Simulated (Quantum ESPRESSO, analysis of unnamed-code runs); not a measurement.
**Vibrations at H_C in SiC (F-43m) from displaced atoms (Quantum ESPRESSO)**

Aim: the highest vibrational modes at H_C in SiC (F-43m), charge +1, from forces under small displacements. Model: a cell of 54 host atoms with 1 C taken out and 1 H put in.

Main program and level: Quantum ESPRESSO 7.5; Quantum ESPRESSO plane-wave DFT, PBE, JTH 2.0 PBE potentials; relaxation and finite-displacement force constants of a defect supercell.

**1. The starting structure**

The cell holds 54 atoms: 27 Si, 26 C and 1 H. Its edges and angles: a = 9.292 Å, b = 9.292 Å, c = 9.292 Å, α = 60.0°, β = 60.0°, γ = 60.0°. It derives from SiC. Nearest the centre at fractional (0.417, 0.417, 0.417): H28 at 0.04 Å, Si33 at 1.75 Å, Si29 at 1.84 Å, Si27 at 1.86 Å, Si45 at 1.88 Å, C34 at 3.07 Å, C16 at 3.07 Å, C26 at 3.09 Å. The cell carries charge +1.

The host's cell was relaxed beforehand at this level; the supercell's shortest repeat is 9.3 Å, and it is sampled at the zone centre.

**2. Relaxation**

Harmonic modes want a structure without forces; the start is slightly displaced and has no symmetry.

Input file pw.in:

```
&CONTROL
  calculation = 'relax'
  prefix = 'pwscf'
  outdir = './tmp'
  pseudo_dir = './pseudo'
  tprnfor = .true.
  disk_io = 'low'
  nstep = 90
  forc_conv_thr = 0.00047
  etot_conv_thr = 0.0001
/
&SYSTEM
  ibrav = 0
  nat = 54
  ntyp = 3
  ecutwfc = 40
  ecutrho = 240
  nbnd = 114
  occupations = 'smearing'
  smearing = 'fd'
  degauss = 0.00073499
  tot_charge = 1
  nosym = .true.
/
&ELECTRONS
  conv_thr = 5d-08
  electron_maxstep = 100
  mixing_beta = 0.5
/
&IONS
  ion_dynamics = 'bfgs'
/
ATOMIC_SPECIES
Si    28.0850 Si.GGA_PBE-JTH.UPF
C     12.0110 C.GGA_PBE-JTH.UPF
H      1.0080 H.GGA_PBE-JTH.UPF
CELL_PARAMETERS angstrom
   0.0000000000    6.5703607129    6.5703607129
   6.5703607129    0.0000000000    6.5703607129
   6.5703607129    6.5703607129    0.0000000000
ATOMIC_POSITIONS crystal
Si     0.0000266852   -0.0006525364    0.0006553448
C      0.0826989783    0.0817037794    0.0829296842
Si     0.0008993400   -0.0020230375    0.3354936775
C      0.0850081317    0.0824733007    0.4161101677
Si    -0.0012158398    0.0011490585    0.6657582668
C      0.0804828808    0.0851390584    0.7497816380
Si    -0.0014040896    0.3305327793   -0.0015398988
C      0.0824645557    0.4181547353    0.0813085564
Si    -0.0032651652    0.3308527872    0.3361717390
C      0.0840222235    0.4162364586    0.4158670498
Si     0.0000843143    0.3310150798    0.6654916513
C      0.0845458252    0.4136105895    0.7512095181
Si     0.0003804713    0.6649538475    0.0016385728
C      0.0836597399    0.7498192059    0.0832591141
Si     0.0030363852    0.6667324477    0.3304707747
C      0.0862166013    0.7473892149    0.4157453519
Si     0.0038857988    0.6645210913    0.6673477782
C      0.0854456542    0.7492042497    0.7480577981
Si     0.3342524325   -0.0010709569    0.0006399711
C      0.4167758077    0.0816816691    0.0865083102
Si     0.3327178674    0.0009060171    0.3328910775
C      0.4171366146    0.0824154740    0.4148741850
Si     0.3321038693   -0.0017921230    0.6705106493
C      0.4160378496    0.0794134965    0.7521056844
Si     0.3351858548    0.3343505515   -0.0020746256
C      0.4150854827    0.4174063994    0.0841674957
Si     0.3410138469    0.3207669585    0.3430437531
H      0.4197230001    0.4122317509    0.4176351016
Si     0.3280350832    0.3385000671    0.6592479535
C      0.4192496270    0.4155746941    0.7500792857
Si     0.3337358855    0.6654881992    0.0011233481
C      0.4161254366    0.7518730801    0.0838622363
Si     0.3330443605    0.6476849610    0.3375796237
C      0.4176151585    0.7469969917    0.4150230603
Si     0.3347590321    0.6633421608    0.6703657017
C      0.4181761281    0.7496160779    0.7489594716
Si     0.6674348193    0.0008355560   -0.0012382874
C      0.7481362156    0.0850163484    0.0828372568
Si     0.6657193073    0.0015405668    0.3318733257
C      0.7523089704    0.0814643980    0.4165769048
Si     0.6657546795    0.0006412034    0.6662293482
C      0.7514030949    0.0827585943    0.7460139248
Si     0.6680696480    0.3279440493    0.0005298088
C      0.7490602748    0.4193848127    0.0823428060
Si     0.6642773150    0.3499815911    0.3181798703
C      0.7479665177    0.4180748037    0.4185499177
Si     0.6669900523    0.3355179989    0.6641170281
C      0.7496557325    0.4151998546    0.7502274008
Si     0.6673577443    0.6688454527   -0.0036080982
C      0.7512936890    0.7487367308    0.0842448238
Si     0.6664469153    0.6656074219    0.3328072689
C      0.7492201939    0.7500950909    0.4165897462
Si     0.6692073791    0.6679021340    0.6622839414
C      0.7499480231    0.7508220860    0.7476455022
K_POINTS gamma
```

On the command line:

```bash
$ OMP_NUM_THREADS=1 mpirun -n 4 pw.x -in pw.in > pw.out
```

Output:

```text
[shortened: banners, details of potentials and solvers, and blank lines are left out]
     file Si.GGA_PBE-JTH.UPF: wavefunction(s)  0S 0P renormalized
     file C.GGA_PBE-JTH.UPF: wavefunction(s)  0S 2P 0P renormalized
     file H.GGA_PBE-JTH.UPF: wavefunction(s)  1S 0S 0P renormalized
     gamma-point specific algorithms are used
     bravais-lattice index     =            0
     lattice parameter (alat)  =      17.5591  a.u.
     unit-cell volume          =    3828.1966 (a.u.)^3
     number of atoms/cell      =           54
     number of atomic types    =            3
     number of electrons       =       212.00
     number of Kohn-Sham states=          114
     kinetic-energy cutoff     =      40.0000  Ry
     charge density cutoff     =     240.0000  Ry
     scf convergence threshold =      5.0E-08
     mixing beta               =       0.5000
     number of iterations used =            8  plain     mixing
     energy convergence thresh.=      1.0E-04
     force convergence thresh. =      4.7E-04
     Exchange-correlation= SLA PW PBX PBC
                           (   1   4   3   4   0   0   0)
     nstep                     =           90
     crystal axes: (cart. coord. in units of alat)
               a(1) = (   0.000000   0.707107   0.707107 )
               a(2) = (   0.707107   0.000000   0.707107 )
               a(3) = (   0.707107   0.707107   0.000000 )
     PseudoPot. # 1 for Si read from file:
     Si.GGA_PBE-JTH.UPF
     Pseudo is Projector augmented-wave + core cor, Zval =  4.0
     Shape of augmentation charge: BESSEL
     PseudoPot. # 2 for C  read from file:
     C.GGA_PBE-JTH.UPF
     Pseudo is Projector augmented-wave + core cor, Zval =  4.0
     Shape of augmentation charge: SINC**2
     PseudoPot. # 3 for H  read from file:
     H.GGA_PBE-JTH.UPF
     Pseudo is Projector augmented-wave + core cor, Zval =  1.0
     Shape of augmentation charge: SINC**2
     atomic species   valence    mass     pseudopotential
     Si                4.00    28.08500     Si( 1.00)
     C                 4.00    12.01100     C ( 1.00)
     H                 1.00     1.00800     H ( 1.00)
     No symmetry found
     site n.     atom                  positions (alat units)
         1        Si     tau(   1) = (   0.0000020   0.0004823  -0.0004425  )
         2        C      tau(   2) = (   0.1164134   0.1171172   0.1162503  )
         3        Si     tau(   3) = (   0.2357994   0.2378658  -0.0007946  )
         4        C      tau(   4) = (   0.3525518   0.3543441   0.1184273  )
[...]
number of k points=     1  Fermi-Dirac smearing, width (Ry)=  0.0007
                       cart. coord. in units 2pi/alat
        k(    1) = (   0.0000000   0.0000000   0.0000000), wk =   2.0000000
     Dense  grid:   120225 G-vectors     FFT dimensions: (  90,  90,  90)
     Smooth grid:    65435 G-vectors     FFT dimensions: (  72,  72,  72)
     Check: negative core charge=   -0.000019
     starting charge     212.9838, renormalised to     212.0000
     Checking if some PAW data can be deallocated...
     Self-consistent Calculation
     iteration #  1     ecut=    40.00 Ry     beta= 0.50
     total energy              =   -1739.08311121 Ry
     estimated scf accuracy    <      13.14296274 Ry
     iteration #  2     ecut=    40.00 Ry     beta= 0.50
     total energy              =   -1741.72593412 Ry
     estimated scf accuracy    <       2.44131053 Ry
     iteration #  3     ecut=    40.00 Ry     beta= 0.50
     total energy              =   -1742.09970491 Ry
     estimated scf accuracy    <       2.29329215 Ry
[...]
estimated scf accuracy    <       0.00287557 Ry
[... 395 further cycles ...]
     iteration #  5     ecut=    40.00 Ry     beta= 0.50
     total energy              =   -1742.74019174 Ry
     estimated scf accuracy    <       0.00000002 Ry
     iteration #  6     ecut=    40.00 Ry     beta= 0.50
     total energy              =   -1742.74019174 Ry
     estimated scf accuracy    <          4.0E-09 Ry
     iteration #  7     ecut=    40.00 Ry     beta= 0.50
     End of self-consistent calculation
          k = 0.0000 0.0000 0.0000 (  8181 PWs)   bands (ev):
    -5.9900  -4.0853  -4.0572  -4.0470  -3.9730  -3.9668  -3.9653  -3.9290
    -3.6717  -3.3396  -3.3172  -3.2639  -3.2628  -3.2553  -2.7766  -1.5508
    -1.5191  -1.4746  -1.4740  -1.4455  -1.4437  -1.4218  -1.4112  -1.3646
    -1.3518  -1.3464   0.9503   1.9811   2.2196   2.2238   2.2319   2.2323
[...]
the Fermi energy is     9.8922 ev
!    total energy              =   -1742.74019175 Ry
     total all-electron energy =     -1742.740192 Ry
     estimated scf accuracy    <          3.7E-10 Ry
     smearing contrib. (-TS)   =      -0.00000000 Ry
     internal energy E=F+TS    =   -1742.74019175 Ry
     The total energy is F=E-TS. E is the sum of the following terms:
     one-electron contribution =     146.33616955 Ry
     hartree contribution      =      68.12881201 Ry
     xc contribution           =    -246.36150165 Ry
     ewald contribution        =    -545.60870280 Ry
     one-center paw contrib.   =   -1165.23496885 Ry
     convergence has been achieved in   7 iterations
     Forces acting on atoms (cartesian axes, Ry/au):
     atom    1 type  1   force =    -0.00006938    0.00005413    0.00006667
     atom    2 type  2   force =    -0.00017403   -0.00000027    0.00002680
     atom    3 type  1   force =     0.00009848   -0.00000376    0.00039315
     atom    4 type  2   force =     0.00003421   -0.00000301    0.00025336
[...]
Total force =     0.002496     Total SCF correction =     0.000033
     Energy error            =      2.5E-05 Ry
     Gradient error          =      1.0E-03 Ry/Bohr
     number of scf cycles    =  46
     number of bfgs steps    =  45
     energy             old  =   -1742.7401668824 Ry
     energy             new  =   -1742.7401917491 Ry
     CASE: energy            _new < energy            _old
     new trust radius        =       0.0028273011 bohr
     new conv_thr            =       0.0000000005 Ry
ATOMIC_POSITIONS (crystal)
Si              -0.0030941754       -0.0041175534        0.0023123280
C                0.0808400208        0.0797226083        0.0847495078
Si              -0.0006738932       -0.0020359714        0.3340619482
C                0.0808883210        0.0797181122        0.4200892894
[...]
Check: negative core charge=   -0.000019
     Self-consistent Calculation
     iteration #  1     ecut=    40.00 Ry     beta= 0.50
     total energy              =   -1742.74020001 Ry
     estimated scf accuracy    <       0.00000525 Ry
     iteration #  2     ecut=    40.00 Ry     beta= 0.50
     total energy              =   -1742.74020067 Ry
     estimated scf accuracy    <       0.00000104 Ry
     iteration #  3     ecut=    40.00 Ry     beta= 0.50
     total energy              =   -1742.74020090 Ry
     estimated scf accuracy    <       0.00000029 Ry
[...]
estimated scf accuracy    <       0.00000002 Ry
     iteration #  5     ecut=    40.00 Ry     beta= 0.50
     total energy              =   -1742.74020097 Ry
     estimated scf accuracy    <          6.5E-09 Ry
     iteration #  6     ecut=    40.00 Ry     beta= 0.50
     total energy              =   -1742.74020097 Ry
     estimated scf accuracy    <          1.3E-09 Ry
     iteration #  7     ecut=    40.00 Ry     beta= 0.50
     End of self-consistent calculation
          k = 0.0000 0.0000 0.0000 (  8181 PWs)   bands (ev):
    -5.9902  -4.0847  -4.0572  -4.0475  -3.9736  -3.9676  -3.9647  -3.9298
    -3.6721  -3.3393  -3.3180  -3.2644  -3.2632  -3.2554  -2.7759  -1.5513
    -1.5197  -1.4750  -1.4743  -1.4456  -1.4435  -1.4229  -1.4113  -1.3646
    -1.3520  -1.3465   0.9529   1.9819   2.2193   2.2238   2.2316   2.2317
[...]
the Fermi energy is     9.8917 ev
!    total energy              =   -1742.74020097 Ry
     total all-electron energy =     -1742.740201 Ry
     estimated scf accuracy    <          1.1E-10 Ry
     smearing contrib. (-TS)   =      -0.00000000 Ry
     internal energy E=F+TS    =   -1742.74020097 Ry
     The total energy is F=E-TS. E is the sum of the following terms:
     one-electron contribution =     146.32160686 Ry
     hartree contribution      =      68.13558339 Ry
     xc contribution           =    -246.36213917 Ry
     ewald contribution        =    -545.60021514 Ry
     one-center paw contrib.   =   -1165.23503691 Ry
     convergence has been achieved in   7 iterations
     Forces acting on atoms (cartesian axes, Ry/au):
     atom    1 type  1   force =    -0.00015261    0.00000569    0.00015668
     atom    2 type  2   force =    -0.00012219   -0.00002252    0.00016790
     atom    3 type  1   force =     0.00010595   -0.00005981    0.00042721
     atom    4 type  2   force =     0.00008361    0.00001840    0.00025329
[...]
Total force =     0.001805     Total SCF correction =     0.000020
     Energy error            =      9.2E-06 Ry
     Gradient error          =      4.3E-04 Ry/Bohr
     bfgs converged in  47 scf cycles and  46 bfgs steps
     (criteria: energy <  1.0E-04 Ry, force <  4.7E-04 Ry/Bohr)
     End of BFGS Geometry Optimization
     Final energy             =   -1742.7402009710 Ry
Begin final coordinates
ATOMIC_POSITIONS (crystal)
Si              -0.0030941754       -0.0041175534        0.0023123280
C                0.0808400208        0.0797226083        0.0847495078
Si              -0.0006738932       -0.0020359714        0.3340619482
C                0.0808883210        0.0797181122        0.4200892894
[...]
End final coordinates
   JOB DONE.
```

It took 8.7 min on 4 MPI ranks of Arm Neoverse V2, shared host; peak memory 0.53 GiB; 35 min of CPU time.

Relaxation path (22 of 47):

```tsv
step	energy less that of the first step (eV)
0	0.0000
2	-1.7170
4	-1.9184
7	-1.9755
9	-1.9992
11	-2.0390
13	-2.1002
15	-2.1852
18	-2.5781
20	-2.8169
22	-3.1736
24	-3.4341
26	-3.5517
28	-3.5981
31	-3.6521
33	-3.6837
35	-3.7238
37	-3.7659
39	-3.7913
42	-3.8047
44	-3.8067
46	-3.8072
```

The atoms that moved most (Å):

```tsv
atom	dx	dy	dz	length
H28	0.015	-0.027	1.630	1.630
Si33	0.114	-0.051	0.221	0.254
Si27	-0.033	-0.158	-0.046	0.168
Si29	0.050	0.127	-0.077	0.157
Si45	-0.045	0.141	-0.001	0.148
C44	-0.074	-0.001	-0.046	0.087
C34	0.077	0.018	-0.020	0.082
C32	-0.037	-0.055	-0.042	0.079
```

From the first step to the last the energy fell by 3.807 eV, and the largest move was 1.63 Å (H28).

**3. Displaced atoms**

Forces at +u and −u give one row of force constants by a central difference; the threshold is tighter, since small differences of forces are read.

8 atoms, the light atom and those nearest to it (H28, C32, Si33, C44, Si45, C46, Si49 and Si51) are moved by ±0.015 Å along x, y and z, one at a time: 48 runs. The first:

Input file pw.in:

```
&CONTROL
  calculation = 'scf'
  prefix = 'pwscf'
  outdir = './tmp'
  pseudo_dir = './pseudo'
  tprnfor = .true.
  disk_io = 'low'
/
&SYSTEM
  ibrav = 0
  nat = 54
  ntyp = 3
  ecutwfc = 40
  ecutrho = 240
  nbnd = 114
  occupations = 'smearing'
  smearing = 'fd'
  degauss = 0.00073499
  tot_charge = 1
  nosym = .true.
/
&ELECTRONS
  conv_thr = 1d-09
  electron_maxstep = 100
  mixing_beta = 0.5
  startingpot = 'file'
  startingwfc = 'file'
/
ATOMIC_SPECIES
Si    28.0850 Si.GGA_PBE-JTH.UPF
C     12.0110 C.GGA_PBE-JTH.UPF
H      1.0080 H.GGA_PBE-JTH.UPF
CELL_PARAMETERS angstrom
   0.0000000000    6.5703607129    6.5703607129
   6.5703607129    0.0000000000    6.5703607129
   6.5703607129    6.5703607129    0.0000000000
ATOMIC_POSITIONS crystal
Si    -0.0030941754   -0.0041175534    0.0023123280
C      0.0808400208    0.0797226083    0.0847495078
[... 13 atom lines left out ...]
C      0.0847397489    0.7444301886    0.4181263104
[... 10 atom lines left out ...]
Si     0.3280055434    0.3267813069    0.3320217923
H      0.5394151910    0.5405746736    0.2937916310
Si     0.3280195353    0.3268100319    0.6786226342
[... 3 atom lines left out ...]
Si     0.3373450773    0.6770892315    0.3255041326
[... 11 atom lines left out ...]
Si     0.6783456366    0.3357858468    0.3255968624
[... 8 atom lines left out ...]
C      0.7483222405    0.7470146182    0.7512990977
K_POINTS gamma
```

Output:

```text
[shortened: banners, details of potentials and solvers, and blank lines are left out]
[banner, memory and clock lines left out]
     file Si.GGA_PBE-JTH.UPF: wavefunction(s)  0S 0P renormalized
     file C.GGA_PBE-JTH.UPF: wavefunction(s)  0S 2P 0P renormalized
     file H.GGA_PBE-JTH.UPF: wavefunction(s)  1S 0S 0P renormalized
     gamma-point specific algorithms are used
     bravais-lattice index     =            0
     lattice parameter (alat)  =      17.5591  a.u.
     unit-cell volume          =    3828.1966 (a.u.)^3
     number of atoms/cell      =           54
     number of atomic types    =            3
     number of electrons       =       212.00
     number of Kohn-Sham states=          114
     kinetic-energy cutoff     =      40.0000  Ry
     charge density cutoff     =     240.0000  Ry
     scf convergence threshold =      1.0E-09
     mixing beta               =       0.5000
     number of iterations used =            8  plain     mixing
[...]
./tmp/pwscf.save/charge-density
     Checking if some PAW data can be deallocated...
     Self-consistent Calculation
     iteration #  1     ecut=    40.00 Ry     beta= 0.50
     total energy              =   -1742.73994042 Ry
     estimated scf accuracy    <       0.00085154 Ry
     iteration #  2     ecut=    40.00 Ry     beta= 0.50
[...]
total energy              =   -1742.74013617 Ry
     estimated scf accuracy    <          8.9E-09 Ry
     iteration #  8     ecut=    40.00 Ry     beta= 0.50
[...]
k = 0.0000 0.0000 0.0000 (  8181 PWs)   bands (ev):
    -5.9902  -4.0848  -4.0572  -4.0475  -3.9736  -3.9676  -3.9647  -3.9298
[...]
the Fermi energy is     9.8917 ev
!    total energy              =   -1742.74013617 Ry
[...]
estimated scf accuracy    <          1.0E-09 Ry
[...]
convergence has been achieved in   8 iterations
     Forces acting on atoms (cartesian axes, Ry/au):
     atom    1 type  1   force =    -0.00023078    0.00004827    0.00013810
[...]
Total force =     0.006315     Total SCF correction =     0.000046
```

It took 9.7 s on 4 MPI ranks; peak memory 0.45 GiB.

Force on H28 when it is itself moved (eV/Å):

```tsv
move	Fx	Fy	Fz
−x	0.1238	-0.0529	0.0015
+x	-0.1198	0.0531	0.0017
−y	-0.0510	0.1219	0.0017
+y	0.0550	-0.1218	0.0015
−z	0.0019	0.0001	0.0273
+z	0.0021	0.0000	-0.0251
```

The 48 runs took 9.3 min together.

**4. The modes**

The force constants among the moved atoms are symmetrised, corrected on the diagonal by the sum over all atoms, weighted by the masses and diagonalised.

Frequencies (cm⁻¹): 271, 334, 341, 355, 368, 398, 435, 441, 450, 457, 482, 509, 686, 696, 701, 728, 735, 746, 769, 776, 799, 839, 1136, 1791.

The highest, neighbours within 1.3 cm⁻¹ together:

```tsv
mode (cm⁻¹)	modes	mostly on	share
1791	1	H28	0.98
1136	1	H28	0.93
839	1	3 C atoms	0.62
799	1	3 C atoms	0.78
776	1	3 C atoms	0.88
769	1	3 C atoms	0.82
746	1	3 C atoms	0.86
735	1	2 C atoms	0.79
```

With one mass changed (modes that lie mostly on that atom and can be followed):

```tsv
atom	new mass (u)	mode (cm⁻¹)	with the new mass (cm⁻¹)	old over new
H28	2.014	1791	1283	1.396
H28	2.014	1136	856	1.327
```

**5. What came out**

| Quantity | Value |
| --- | --- |
| atoms displaced | 8 |
| highest modes | 1791, 1136, 839, 799 cm⁻¹ |
| highest mode lies on | H28, share 0.98 |

In words: The highest mode lies at 1791 cm⁻¹, with a share of 0.98 on H28. In the relaxed cell the nearest neighbours of H28 are Si33 at 1.64 Å, Si45 at 1.64 Å and Si49 at 2.24 Å. A mass of 2.01 u on H28 moves the 1791 cm⁻¹ mode to 1283 cm⁻¹, a ratio of 1.396 against 1.414 for the atom alone on a fixed wall. The host's spectrum isn't part of this session; modes inside it are discrete here only because the other atoms are held. The runs told in this session's steps took 18 min of wall time together, on 4 MPI ranks. Limits: harmonic modes at zero temperature, one cell at the zone centre, and PBE's own bond lengths, which move frequencies by a few per cent; hydrogen in a bridge or a short hydrogen bond is strongly anharmonic, and modes on the outer displaced atoms depend on the cut.

[Logs are printed without paths, hosts, clocks, repeated set-up lines and the standing remarks that a program may print on its own settings, such as how far it seeks lower states.]

[Hosts, paths, dates, database ids (printed as entryN), source tags and the programs' standing remarks are cut or masked in the printed files.]
